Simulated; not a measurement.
# The stack of Al2STe under silicene, upper layer turned by 180° between two gates

Wanted: Fermi level and gate voltage of the stack of Al2STe under silicene, upper layer turned by 180° as it is charged.

Program: an electronic-structure code. Level of theory: plane-wave DFT, LDA, built-in PAW. Results are calculated unless marked as measured.

### Step 1. Set-up

The cell holds 6 atoms: 1 Te, 2 Al, 1 S and 2 Si. Its edges and angles: a = 3.850 Å, b = 3.850 Å, c = 46.771 Å, α = 90.0°, β = 90.0°, γ = 120.0°. Regions: layer 1: Al2STe, 4 atoms (1 Te, 2 Al and 1 S); layer 2: silicene, 2 atoms (2 Si). Vacuum lies along c.

### Step 2. Relaxing the slab

The starting cell is a guess, so the in-plane lattice and the atoms are relaxed first, with the slab cut off from its images along the normal.

Contents of input.yaml:

```yaml
crystal:
  lattice:
    - [3.8499, 0.0, 0.0]
    - [-1.92495, 3.334111202, 0.0]
    - [0.0, 0.0, 46.7712453256]
  atoms:
    - { symbol: Te, position: [0.3333333333, 0.6666666667, 0.4158537979] }
    - { symbol: Al, position: [0.0, 0.0, 0.4459031495] }
    - { symbol: Al, position: [0.0, 0.0, 0.4976443418] }
    - { symbol: S, position: [0.3333333333, 0.6666666667, 0.5103829321] }
    - { symbol: Si, position: [0.6666666667, 0.3333333333, 0.574524906] }
    - { symbol: Si, position: [0.0, 0.0, 0.5841462021] }
  periodic: [true, true, false]
kpoints:
  mp_grid: { grid: [12, 12, 1] }
hamiltonian:
  xc: lda
scf:
  occupations: { method: fermi_dirac, width: 0.05 }
  convergence: { dr2_threshold: 1.0e-09 }
relax:
  f_tol: 0.004
  max_steps: 90
  cell: {}
output:
  write_potential: true
  write_density: true
  volumetric_format: npy
```

Launch:

```sh
$ dft run input.yaml --threads 4 --pin off --max-ram 12288MiB --backend cpu --events-out ev --progress --plain --runs-dir out
```

Numbers of over 12 decimals in the logs are rounded to 6 here.

The log of the run:

```text
Warning: relax.cell: scf.convergence.dr2_threshold = 1e-9 eV is looser than the 1.87863157444e-10 eV advised for a relaxation that steers and ends on the stress (1e-10 eV for each atom of the cell: 6, times the square of relax.cell.stress_2d_tol = 0.05 N/m over 17.9 Å (the atoms' height at the walk's start and 5 Å past either face), 2.798e-2 GPa, over a crystal's default 0.05). What an SCF threshold leaves in a stress goes as its square root, and in the free energy as the threshold itself, and one threshold admits the most on a small cell: [figures from the program's tests cut] Set scf.convergence.dr2_threshold to 1.87863157444e-10 eV or tighter. [rest of the remark cut]
Engine: dft, x86_64-unknown-linux-gnu
Pseudopotentials: kind: paw
Pseudopotential: Te, paw, valence charge 16, recommended cutoff 420 eV (normal), Te.paw
Pseudopotential: Al, paw, valence charge 3, recommended cutoff 420 eV (normal), Al.paw
Pseudopotential: S, paw, valence charge 6, recommended cutoff 420 eV (normal), S.paw
Pseudopotential: Si, paw, valence charge 4, recommended cutoff 420 eV (normal), Si.paw
Functional definition: SPW92
  exchange = slater_x
  correlation = pw_c
Crystal: 6 atoms, lattice volume = 600.355 Å³
Basis set: ecut = 420 eV, 11725 PW (Γ)
Bands: 24, of which v1, the nominal top of the filled ones, is band 18 counted from 1 (17 counted from 0)
Symmetry: 6 space group operations
Space group: P3m1 (ITA 156), of the structure as read, at distance tolerance 8.4e-5 Å
k-points: 19 of 144 (time reversal used)
Non-local potential: Te, projectors of the file, l = 0: 2, l = 1: 2, l = 2: 2, l = 3: 2
Non-local potential: Al, projectors of the file, l = 0: 2, l = 1: 2, l = 2: 1
Non-local potential: S, projectors of the file, l = 0: 2, l = 1: 2, l = 2: 2
Non-local potential: Si, projectors of the file, l = 0: 2, l = 1: 2, l = 2: 2
PAW form: soft (Blöchl's): semilocal exchange-correlation on the pseudo side does not see the compensation charge
PAW frozen core: Te, regenerated for the run's functional, and the local potential with it (the file was generated under x = pbe(κ = 0.804, μ = 0.219515), c = pbe(β = 0.066725))
PAW frozen core: Al, regenerated for the run's functional, and the local potential with it (the file was generated under x = pbe(κ = 0.804, μ = 0.219515), c = pbe(β = 0.066725))
PAW frozen core: S, regenerated for the run's functional, and the local potential with it (the file was generated under x = pbe(κ = 0.804, μ = 0.219515), c = pbe(β = 0.066725))
PAW frozen core: Si, regenerated for the run's functional, and the local potential with it (the file was generated under x = pbe(κ = 0.804, μ = 0.219515), c = pbe(β = 0.066725))
PAW one-centre angular grid: Te, 590 points (default); XC on 64 Gauss nodes
PAW one-centre angular grid: Al, 110 points (default); XC on 64 Gauss nodes
PAW one-centre angular grid: S, 110 points (default); XC on 64 Gauss nodes
PAW one-centre angular grid: Si, 110 points (default); XC on 64 Gauss nodes
Initial density: superposition of atomic densities (neutral atoms: chi_scale 0, normalization atom), corrected by the library's trained network
Initial wavefunctions: pseudopotential atomic-orbital guess
Functional: x = slater, c = lda
SCF iter   1: F=—  HF=-9940.094908 eV  |F-HF|=—  |Δ(HF+E_count)|=         —  Δρ=2.32e-3  dr2=2.86e-1  ethr=1.77e-3  ⟨swp⟩=16.5  Hψ=4170  notcnv=0
preconditioner: auto → LDOS  [insulator: Δε(μ)=0.190 eV  Ē_g=8.060 eV  σ=0.050 eV  W_gap=0.72  n_scr=24 (ndim 8)  ℏωp=7.7 eV  f_vac=0.734  D(μ)=0.19/eV (n_scr^D=2)  ε∞_Penn≈1.9  β→1.0]
SCF iter   2: F=—  HF=-9940.294384 eV  |F-HF|=—  |Δ(HF+E_count)|=   1.99e-1  Δρ=5.00e-3  dr2=6.00e0  ethr=7.93e-4  ⟨swp⟩=5.6  Hψ=1179  notcnv=0  defer=15  recentre
SCF iter   3: F=—  HF=-9940.081002 eV  |F-HF|=—  |Δ(HF+E_count)|=   2.13e-1  Δρ=1.53e-3  dr2=1.63e-1  ethr=7.93e-4  ⟨swp⟩=4.4  Hψ=979  notcnv=0  defer=8
SCF iter   4: F=—  HF=-9940.070142 eV  |F-HF|=—  |Δ(HF+E_count)|=   1.09e-2  Δρ=8.46e-4  dr2=4.45e-2  ethr=4.54e-4  ⟨swp⟩=2.2  Hψ=642  notcnv=0  defer=14
SCF iter   5: F=—  HF=-9940.066836 eV  |F-HF|=—  |Δ(HF+E_count)|=   3.31e-3  Δρ=3.61e-4  dr2=1.19e-3  ethr=1.24e-4  ⟨swp⟩=2.3  Hψ=647  notcnv=0  defer=16
SCF iter   6: F=—  HF=-9940.066614 eV  |F-HF|=—  |Δ(HF+E_count)|=   2.22e-4  Δρ=6.89e-5  dr2=7.76e-5  ethr=3.30e-6  ⟨swp⟩=3.1  Hψ=899  notcnv=0  defer=16
SCF iter   7: F=—  HF=-9940.066608 eV  |F-HF|=—  |Δ(HF+E_count)|=   6.63e-6  Δρ=3.15e-5  dr2=3.98e-5  ethr=2.16e-7  ⟨swp⟩=3.0  Hψ=934  notcnv=0  defer=16
SCF iter   8: F=—  HF=-9940.066605 eV  |F-HF|=—  |Δ(HF+E_count)|=   2.46e-6  Δρ=1.31e-5  dr2=2.15e-6  ethr=1.11e-7  ⟨swp⟩=2.5  Hψ=657  notcnv=0  defer=16
SCF iter   9: F=—  HF=-9940.066631 eV  |F-HF|=—  |Δ(HF+E_count)|=   2.57e-5  Δρ=6.93e-6  dr2=8.88e-7  ethr=5.97e-9  ⟨swp⟩=3.7  Hψ=1029  notcnv=0  defer=16
SCF iter  10: F=—  HF=-9940.066631 eV  |F-HF|=—  |Δ(HF+E_count)|=   7.32e-9  Δρ=2.53e-6  dr2=5.32e-8  ethr=2.47e-9  ⟨swp⟩=2.4  Hψ=807  notcnv=0  defer=16
SCF iter  11: F=—  HF=-9940.066631 eV  |F-HF|=—  |Δ(HF+E_count)|=  7.71e-10  Δρ=4.57e-7  dr2=3.90e-9  ethr=1.48e-10  ⟨swp⟩=2.5  Hψ=882  notcnv=0  defer=16
SCF iter  12: F=-9940.066631 eV  HF=-9940.066631 eV  |F-HF|=2.73e-11  |Δ(HF+E_count)|=  3.31e-10  Δρ=1.58e-7  dr2=2.12e-10  ethr=2.78e-12  ⟨swp⟩=11.9  Hψ=3356  notcnv=0
SCF 1 converged in 12 iterations: F = -9940.066631 eV  dr2 = 2.12e-10
  greatest PAW one-centre occupation: 0.999 electrons in one spin orbital (limit 2), on the Te atom at site 0 (counted from 0), in its partial waves of l = 2
relax step   1: F+E_penalty+E_count = -9940.06663094 eV  Δ(F+E_penalty+E_count) = +0.000e0 eV  max|allowed force component| = 1.265e0 eV/Å  Δτ_max = 0.0000 Å  P = +0.169 N/m  Ω = 600.355 Å³  fix = [c, alpha, beta]  reactions: c +0.000 N/m  (12 SCF iters, accepted)
Crystal: 6 atoms, lattice volume = 592.799 Å³
Basis set: ecut = 420 eV, 11545 PW (Γ)
Initial density: handed on by an earlier stage of this run
Initial wavefunctions: those handed on with the density
iter 1 solved again at ethr=5.87e-4 eV; its pass at ethr=3.10e-3 eV (dr2=2.11e-1 eV) is discarded
SCF iter   1: F=—  HF=-9940.378223 eV  |F-HF|=—  |Δ(HF+E_count)|=         —  Δρ=4.28e-3  dr2=2.07e-1  ethr=5.87e-4  ⟨swp⟩=2.2  Hψ=4549  notcnv=0
preconditioner: auto → LDOS  [metal: Δε(μ)=0.101 eV  Ē_g=8.059 eV  σ=0.050 eV  W_gap=0.45  n_scr=24 (ndim 8)  ℏωp=7.8 eV  f_vac=0.725  D(μ)=0.30/eV (n_scr^D=4)  β→1.0]
SCF iter   2: F=—  HF=-9940.450128 eV  |F-HF|=—  |Δ(HF+E_count)|=   7.19e-2  Δρ=3.52e-3  dr2=6.88e-1  ethr=5.76e-4  ⟨swp⟩=5.3  Hψ=1225  notcnv=0  defer=10  recentre
[...]
SCF iter  11: F=-9940.364878 eV  HF=-9940.364878 eV  |F-HF|=1.62e-10  |Δ(HF+E_count)|=  9.97e-10  Δρ=1.20e-7  dr2=6.09e-11  ethr=2.78e-12  ⟨swp⟩=11.4  Hψ=3239  notcnv=0
SCF 3 converged in 11 iterations: F = -9940.364878 eV  dr2 = 6.09e-11
relax step   3: F+E_penalty+E_count = -9940.36487763 eV  Δ(F+E_penalty+E_count) = -2.807e-2 eV  max|allowed force component| = 4.963e-1 eV/Å  Δτ_max = 0.1922 Å  P = -0.285 N/m  Ω = 580.563 Å³  energy of the carried Pulay correction = +1.093e-3 eV  fix = [c, alpha, beta]  reactions: c -0.000 N/m  (11 SCF iters, accepted)
[...]
relax step   4: F+E_penalty+E_count = -9940.38499953 eV  Δ(F+E_penalty+E_count) = -2.012e-2 eV  max|allowed force component| = 8.760e-2 eV/Å  Δτ_max = 0.0563 Å  P = -0.194 N/m  Ω = 583.760 Å³  energy of the carried Pulay correction = +9.139e-4 eV  fix = [c, alpha, beta]  reactions: c -0.000 N/m  (10 SCF iters, accepted)
[...]
relax step   5: F+E_penalty+E_count = -9940.38637744 eV  Δ(F+E_penalty+E_count) = -1.378e-3 eV  max|allowed force component| = 2.576e-2 eV/Å  Δτ_max = 0.0325 Å  P = +0.025 N/m  Ω = 583.917 Å³  energy of the carried Pulay correction = +9.051e-4 eV  fix = [c, alpha, beta]  reactions: c +0.000 N/m  (9 SCF iters, accepted)
[...]
relax step   6: F+E_penalty+E_count = -9940.38647109 eV  Δ(F+E_penalty+E_count) = -9.364e-5 eV  max|allowed force component| = 1.065e-2 eV/Å  Δτ_max = 0.0281 Å  P = +0.018 N/m  Ω = 583.548 Å³  energy of the carried Pulay correction = +9.257e-4 eV  fix = [c, alpha, beta]  reactions: c +0.000 N/m  (10 SCF iters, accepted)
[...]
relax step   7: F+E_penalty+E_count = -9940.38658382 eV  Δ(F+E_penalty+E_count) = -1.127e-4 eV  max|allowed force component| = 1.625e-3 eV/Å  Δτ_max = 0.0123 Å  P = -0.002 N/m  Ω = 583.584 Å³  energy of the carried Pulay correction = +9.237e-4 eV  fix = [c, alpha, beta]  reactions: c -0.000 N/m  (9 SCF iters, accepted)
Initial wavefunctions: pseudopotential atomic-orbital guess (no wavefunctions were taken with the density)
iter 1 solved again at ethr=1.37e-6 eV; its pass at ethr=3.10e-3 eV (dr2=4.94e-4 eV) is discarded
SCF iter   1: F=—  HF=-9940.385775 eV  |F-HF|=—  |Δ(HF+E_count)|=         —  Δρ=1.19e-5  dr2=1.40e-7  ethr=1.37e-6  ⟨swp⟩=4.6  Hψ=5915  notcnv=0
eigensolver tolerance schedule: the retry pair's looser diagonalisation over-reported the residual by 3535.80 of it (diagonalisation noise at an unbounded share of the residual, at the tolerance the schedule requests for it); recorded, not acted on — ethr = c·dr2/N_el stays at c = 1.0e-1
preconditioner: auto → LDOS  [insulator: Δε(μ)=0.158 eV  Ē_g=8.016 eV  σ=0.050 eV  W_gap=0.66  n_scr=24 (ndim 8)  ℏωp=7.8 eV  f_vac=0.721  D(μ)=0.16/eV (n_scr^D=2)  ε∞_Penn≈2.0  β→1.0]
SCF iter   2: F=—  HF=-9940.385802 eV  |F-HF|=—  |Δ(HF+E_count)|=   2.67e-5  Δρ=4.81e-6  dr2=9.08e-7  ethr=3.88e-10  ⟨swp⟩=5.4  Hψ=1599  notcnv=0
SCF iter   3: F=—  HF=-9940.385802 eV  |F-HF|=—  |Δ(HF+E_count)|=   7.39e-8  Δρ=4.81e-6  dr2=1.69e-6  ethr=3.88e-10  ⟨swp⟩=3.4  Hψ=927  notcnv=0
SCF iter   4: F=—  HF=-9940.385802 eV  |F-HF|=—  |Δ(HF+E_count)|=   2.21e-7  Δρ=1.46e-6  dr2=1.10e-7  ethr=3.88e-10  ⟨swp⟩=3.2  Hψ=890  notcnv=0
SCF iter   5: F=—  HF=-9940.385802 eV  |F-HF|=—  |Δ(HF+E_count)|=   1.57e-8  Δρ=3.22e-7  dr2=5.97e-9  ethr=3.05e-10  ⟨swp⟩=2.2  Hψ=591  notcnv=0
SCF iter   6: F=-9940.385802 eV  HF=-9940.385802 eV  |F-HF|=6.73e-11  |Δ(HF+E_count)|=  2.00e-11  Δρ=1.58e-7  dr2=3.02e-10  ethr=2.78e-12  ⟨swp⟩=13.6  Hψ=4284  notcnv=0
SCF 8 converged in 6 iterations: F = -9940.385802 eV  dr2 = 3.02e-10
relax step   8: F+E_penalty+E_count = -9940.38580183 eV  Δ(F+E_penalty+E_count) = +7.820e-4 eV  max|allowed force component| = 1.699e-3 eV/Å  Δτ_max = 0.0000 Å  P = -0.014 N/m  Ω = 583.584 Å³  fix = [c, alpha, beta]  reactions: c -0.000 N/m  stress off target by 1.36e-2 N/m on what of the cell is left free  SCF on the basis re-selected at this cell (its energy is not comparable with the rows above)  (6 SCF iters)
basis re-selected at this cell: Δ(F+E_penalty+E_count) = +7.820e-4 eV, ΔP = -0.011 N/m vs the last step (what re-selecting the basis moved, of the pressure what is left beyond the Pulay correction that the steps carried, after the strain that the cell walked since its last selection, with what the two solves' SCF thresholds leave and, on support functions, any second-order correction that the steps lacked; it is no m [...]
WARN: The output density's exchange-correlation potential varies sharply where the density is thin. Do not read a vacuum level from v_tot or v_xc, or from such a field of the output density. On a cell that repeats whose density bears no net charge and no dipole along the vacuum's axis use v_es (v_loc + v_h of the components); under efield.dipole_correction with no amplitude use v_es + v_field, which holds any externa [...]
SCF converged after 6 iterations
Free energy (F): -9940.385802 eV
Harris-Foulkes:  -9940.385802 eV  (|F-HF|=6.73e-11)
Internal energy: -9940.384469 eV  (E = F + TS)
E sigma→0 (E₀):  -9940.385135 eV
Entropy (-TS):   -0.001333 eV (-0.222 meV/atom)
Fermi energy:    -4.856864 eV
--- Per-component energies (eV) ---
  E_band       = -680.476729
  E_kinetic    = 413.330486
  E_local      = -76336.379809  (includes V_loc(G=0)·N_el)
  E_nonlocal   = -197.767315
  E_hartree    = 38092.635620
  E_xc         = -406.266844
  E_vxc        = -342.639106  (∫ρ·V_xc dr)
  E_paw        = -6937.953635  (= ΣΔE_a)
  E_vpaw       = -402.291551  (= ΣTr[D̂ρ^β])
  E_aug_tail   = -0.000189  (compensation charges beyond the density's cutoff)
  E_ewald      = 35430.905265
  E_core_change = 1.111953  (= ΣΔE_core)
  E_smearing   = -0.001333  (= −TS)
  E_closure    = -0.000000  (closes the sum)
  Σ components = -9940.385802   (vs F -9940.385802, Δ=0.00e0)
--- Forces (eV/Å), atoms counted from 1 ---
  atom   1  Te    -0.00000000     0.00000000    -0.00028346
  atom   2  Al     0.00000000     0.00000000    -0.00092842
  atom   3  Al    -0.00000000     0.00000000    -0.00024745
  atom   4  S      0.00000000    -0.00000000    -0.00069178
  atom   5  Si     0.00000000     0.00000000     0.00036517
  atom   6  Si     0.00000000    -0.00000000     0.00168142
  max |Σ_I F_I| component: 1.05e-4 eV/Å
--- 2D stress c σ (N/m, compression-positive) ---
       -0.013592      -0.000000      -0.000000
       -0.000000      -0.013592      -0.000000
       -0.000000      -0.000000      -0.000000
  P = ½ c Tr σ = -0.0136 N/m
--- Band table (eV; the first three rows and the last of 19) ---
  k-point 0: bands = [... 14 lower, -5.7678, -5.7678, -5.1629, -5.1629, -3.7719, -2.3914, -1.6889, -1.6234, ... 2 higher]
  k-point 1: bands = [... 14 lower, -5.9892, -5.9223, -5.7243, -5.3190, -3.4421, -2.1130, -1.8465, -1.5148, ... 2 higher]
  k-point 2: bands = [... 14 lower, -7.0782, -6.2735, -5.8284, -5.6850, -3.0273, -2.4387, -2.2152, -1.6626, ... 2 higher]
  k-point 18: bands = [... 14 lower, -8.1515, -7.1041, -6.9695, -4.9356, -4.7781, -3.8447, -2.0100, -1.7713, ... 2 higher]
  the weakly bound empty levels are not read free of the cell's end (no_gap_told)
--- Relaxed structure (7 steps of the walk, 7 accepted, 1 SCFs on fresh bases) ---
  F+E_penalty+E_count = -9940.38580183 eV   max|allowed force component| = 1.699e-3 eV/Å   (the final SCF, on the basis selected at the relaxed cell)
  cell:  # Å, volume = 583.5843 Å³
    - [3.795745, 0.0, 0]
    - [-1.897873, 3.287212, 0]
    - [0, 0, 46.7712453256]
  atoms:
    - { symbol: Te, position: [0.333333, 0.666667, 0.410309] }
    - { symbol: Al, position: [-2.1630062559925896e-17, -2.7755575615628914e-17, 0.439935] }
    - { symbol: Al, position: [-1.733189335220654e-17, -2.7755575615628914e-17, 0.494436] }
    - { symbol: S, position: [0.333333, 0.666667, 0.514399] }
    - { symbol: Si, position: [0.666667, 0.333333, 0.579255] }
    - { symbol: Si, position: [-3.0308819491825043e-18, -2.7755575615628904e-17, 0.590121] }
```

Run time: 2 min. Hardware: 4 threads of Intel Xeon Platinum 8259CL at 2.50GHz (Skylake/Cascade Lake), shared host; peak memory 0.97 GiB.

Step by step:

| step | energy less that of the first step (eV) | largest force component (eV/Å) | volume (Å³) |
| --- | --- | --- | --- |
| 1 | 0.0000 | 1.2655 | 600.36 |
| 2 | -0.2702 | 0.5411 | 592.80 |
| 3 | -0.2982 | 0.4963 | 580.56 |
| 4 | -0.3184 | 0.0876 | 583.76 |
| 5 | -0.3197 | 0.0258 | 583.92 |
| 6 | -0.3198 | 0.0106 | 583.55 |
| 7 | -0.3200 | 0.0016 | 583.58 |
| 8* | -0.3192 | 0.0017 | 583.58 |

Relaxation steps marked * repeat the geometry before them on a plane-wave basis chosen anew for their cell, so energy and pressure can jump there.

Forces are held to the 6 operations that the run works with; a distortion that breaks them can't arise in this run.

| cell as run | before | after | change |
| --- | --- | --- | --- |
| a (Å) | 3.850 | 3.796 | -1.4 % |
| b (Å) | 3.850 | 3.796 | -1.4 % |

The atoms that moved most (Å, along periodic axes as changes of fractional coordinates times the final cell, across vacuum about the mean position):

| atom | dx | dy | dz | length |
| --- | --- | --- | --- | --- |
| Si6 | 0.000 | 0.000 | 0.279 | 0.279 |
| Al2 | 0.000 | 0.000 | -0.279 | 0.279 |
| Te1 | 0.000 | 0.000 | -0.259 | 0.259 |
| Si5 | 0.000 | 0.000 | 0.221 | 0.221 |
| S4 | 0.000 | 0.000 | 0.188 | 0.188 |
| Al3 | 0.000 | 0.000 | -0.150 | 0.150 |

Final coordinates:

```xyz
6
Lattice="3.7957 0.0000 0.0000 -1.8979 3.2872 0.0000 0.0000 0.0000 46.7712" Properties=species:S:1:pos:R:3
Te    0.0000    2.1915   19.1906
Al    0.0000    0.0000   20.5763
Al    0.0000    0.0000   23.1254
S     0.0000    2.1915   24.0591
Si    1.8979    1.0957   27.0925
Si    0.0000    0.0000   27.6007
```

This step gave:

```yaml
energy_at_zero_smearing: -9940.3851 eV
```

The lattice constant a goes from 3.850 to 3.796 Å.

[end of part 1 of 3]

[Logs are printed without paths, hosts, clocks, repeated set-up lines and the standing remarks that a program may print on its own settings, such as how far it seeks lower states.]

[Hosts, paths, dates, database ids (printed as entryN), source tags and the programs' standing remarks are cut or masked in the printed files.]

[Maps of the electrostatic potential energy from the program leave out the sawtooth potential of an applied field or a dipole correction, so their vacuum need not be flat; planar profiles and work functions include it.]
